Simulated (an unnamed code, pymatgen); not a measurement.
# BiP: calculated diffraction lines

```cif
data_sample
_cell_length_a 5.84997
_cell_length_b 5.84997
_cell_length_c 5.84997
_cell_angle_alpha 90.0000
_cell_angle_beta 90.0000
_cell_angle_gamma 90.0000
_space_group_name_H-M_alt 'P 1'
_space_group_IT_number 1
loop_
_space_group_symop_operation_xyz
  'x,y,z'
loop_
_atom_site_label
_atom_site_type_symbol
_atom_site_fract_x
_atom_site_fract_y
_atom_site_fract_z
_atom_site_occupancy
  Bi1 Bi 0.500000 0.000000 0.000000 1
  Bi2 Bi 0.500000 0.500000 0.500000 1
  Bi3 Bi 0.000000 0.000000 0.500000 1
  Bi4 Bi 0.000000 0.500000 0.000000 1
  P1 P 0.000000 0.000000 0.000000 1
  P2 P 0.000000 0.500000 0.500000 1
  P3 P 0.500000 0.000000 0.500000 1
  P4 P 0.500000 0.500000 0.000000 1
```

A made-up structure: cell and coordinates come from a PBE relaxation of a made-up starting structure.

Q: Which lines appear with Mo Kα1 X-rays, λ = 0.7093 Å between 2° and 70°, and how strong are they (lines of intensity 2 or more; isotropic B of 0.41 Å² (Bi) and 0.86 Å² (P))?

```
2θ (°)   d (Å)      I       hkl
12.055  3.3775  100.0       111
13.928  2.9250   97.9       200
19.747  2.0683   77.6       220
23.199  1.7638   57.2       311
24.246  1.6887   28.6       222
28.068  1.4625   13.7       400
30.645  1.3421   24.9       331
31.462  1.3081   38.2       420
34.555  1.1941   28.0       422
36.723  1.1258   18.4  511, 333
40.112  1.0341    8.3       440
42.036  0.9888   17.2       531
42.661  0.9750   16.5  442, 600
45.092  0.9250   10.6       620
46.849  0.8921    5.8       533
47.424  0.8819    8.7       622
49.671  0.8444    2.4       444
51.309  0.8192    8.1  551, 711
51.847  0.8112    6.0       640
53.959  0.7817   10.2       642
55.506  0.7616    8.9  731, 553
59.502  0.7147    2.2       733
59.989  0.7094    6.4  820, 644
61.917  0.6894    4.2  822, 660
63.339  0.6755    4.0  751, 555
63.810  0.6710    2.4       662
65.672  0.6540    2.1       840
67.052  0.6421    4.1  753, 911
67.508  0.6383    3.8       842
```

The strongest lines are 111 at 12.05°, 200 at 13.93° and 220 at 19.75°. These are simulated lines (pymatgen; kinematic powder X-ray diffraction, neutral independent atoms without anomalous dispersion, Lorentz-polarisation factor of an unpolarised beam without monochromator).

Intensity goes as |F|² × multiplicity × Lorentz-polarisation factor, with F = Σ f exp(−B s²) × Σ exp 2πi(hx + ky + lz) over the elements, s = sin θ/λ (f in electrons):

| hkl | s (Å⁻¹) | Bi: f·T × phase sum | P: f·T × phase sum | abs F | m | LP | I |
| --- | --- | --- | --- | --- | --- | --- | --- |
| 111 | 0.148 | 73.87 × (-4.00) | 11.47 × (4.00) | 249.6 | 8 | 178.4 | 100.0 |
| 422 | 0.419 | 50.67 × (4.00) | 6.36 × (4.00) | 228.1 | 24 | 19.9 | 28.0 |
| 331 | 0.373 | 54.14 × (-4.00) | 6.91 × (4.00) | 188.9 | 24 | 25.8 | 24.9 |

For 111, |F| is 73 % of what all atoms in phase would give; for 331 it is 77 %.

Give the powder pattern for neutrons of λ = 2.52 Å, 2θ from 10° to 90° (lines of intensity 1 or more; isotropic B of 0.36 Å² (Bi) and 0.52 Å² (P)).

| 2θ (°) | d (Å) | I | hkl |
| --- | --- | --- | --- |
| 43.809 | 3.3775 | 9.8 | 111 |
| 51.033 | 2.9250 | 90.1 | 200 |
| 75.064 | 2.0683 | 100.0 | 220 |

The strongest lines are 220 at 75.06°, 200 at 51.03° and 111 at 43.81°. These are simulated lines (pymatgen; kinematic powder neutron diffraction, constant wavelength, bound coherent scattering lengths of natural elements, Lorentz factor 1/(sin² θ cos θ), nuclear scattering alone).

Intensity goes as |F|² × multiplicity × Lorentz factor, with F = Σ b exp(−B s²) × Σ exp 2πi(hx + ky + lz) over the elements, s = sin θ/λ (b in fm):

| hkl | s (Å⁻¹) | Bi: b·T × phase sum | P: b·T × phase sum | abs F | m | L | I |
| --- | --- | --- | --- | --- | --- | --- | --- |
| 220 | 0.242 | 8.35 × (4.00) | 4.98 × (4.00) | 53.3 | 12 | 3.4 | 100.0 |
| 111 | 0.148 | 8.46 × (-4.00) | 5.07 × (4.00) | 13.6 | 8 | 7.7 | 9.8 |
| 200 | 0.171 | 8.44 × (4.00) | 5.05 × (4.00) | 54.0 | 6 | 6.0 | 90.1 |

For 220, |F| is 100 % of what all atoms in phase would give; for 111 it is 25 %.

Scattering powers: Bi Z = 83, b = 8.532 fm and P Z = 15, b = 5.13 fm.

Measured cost of the runs behind these results (BiP), all on 4 threads of Intel Xeon Platinum 8488C (Sapphire Rapids), shared host:

| program | run | level | atoms | k-mesh | cutoff | wall time |
| --- | --- | --- | --- | --- | --- | --- |
| pymatgen | X-ray powder pattern | – | – | – | – | 1.3 s |
| pymatgen | neutron powder pattern | – | – | – | – | 1.6 s |
| unnamed code | cell relaxation | PBE | 2 | 8×8×8 | 420 eV | 1.2 s |

[Logs are printed without paths, hosts, clocks, repeated set-up lines and the standing remarks that a program may print on its own settings, such as how far it seeks lower states.]

[A formula made up here can match a known compound.]
